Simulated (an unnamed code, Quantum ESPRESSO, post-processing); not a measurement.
# Calculated records

Ballistic transmission: 1 layers of LiF(001) between Ag(100) leads. The cell holds 19 atoms: 17 Ag, 1 F and 1 Li. Its edges and angles: a = 2.934 Å, b = 2.934 Å, c = 38.400 Å, α = 90.0°, β = 90.0°, γ = 90.0°. It derives from LiF. Regions: left lead, 8 atoms (8 Ag); channel, 3 atoms (1 F, 1 Li and 1 Ag); right lead, 8 atoms (8 Ag). The structure is stacked along c, and the current runs across the ab planes. The calculation used plane-wave DFT, PBEsol, GBRV ultrasoft pseudopotentials (and 3 further levels or steps) in Quantum ESPRESSO 7.5, the unnamed code and post-processing, with cutoff 40 Ry, smearing, Marzari-Vanderbilt smearing, smearing width 0.01 Ry, SCF threshold 1.00e-7 Ry, gbrv-pbesol-1.5 potentials, 8×8×1 k-mesh, mpi ranks 4, pools 4, omp threads 1, 1 layers in one of its runs. The conductance from T at the Fermi level, a cell (G₀ = 2e²/h) is 0.0947 G₀, the conductance per area is 85.2 S/μm² and the lead channels per spin are 0.92. The the same conductance by the unnamed code is 0.0945 G₀. The junction conducts 0.0947 G₀ a cell at the Fermi level (PBEsol, GBRV ultrasoft). At the Fermi level the junction passes 10 % of what the leads offer. This run has no spin polarisation although its electron count is odd. Points with over 2.5 times the mean carry 51 % of T, so the mean leans on few points, and the mesh was not tested. The geometry is as built, not relaxed, and the leads are short. A semilocal barrier gap is too small, so real barriers mostly pass less.

Wall times in the study that this comes from, which may hold more runs than are used here (PBEsol, LiAg17F, 19 atoms), on shared hosts:

| program | run | k-mesh | cutoff | hardware | wall time |
| --- | --- | --- | --- | --- | --- |
| unnamed code | SCF and transmission | 8×8×1 | 420 eV | 4 threads of Arm Neoverse V1 | 34 s |

Each time is that of one step. Some steps read the files of earlier runs, which need not all be listed here.

[Hosts, paths, dates, database ids (printed as entryN), source tags and the programs' standing remarks are cut or masked in the printed files.]

[Maps of the electrostatic potential energy from the unnamed code leave out the sawtooth potential of an applied field or a dipole correction, so their vacuum need not be flat; planar profiles and work functions include it.]
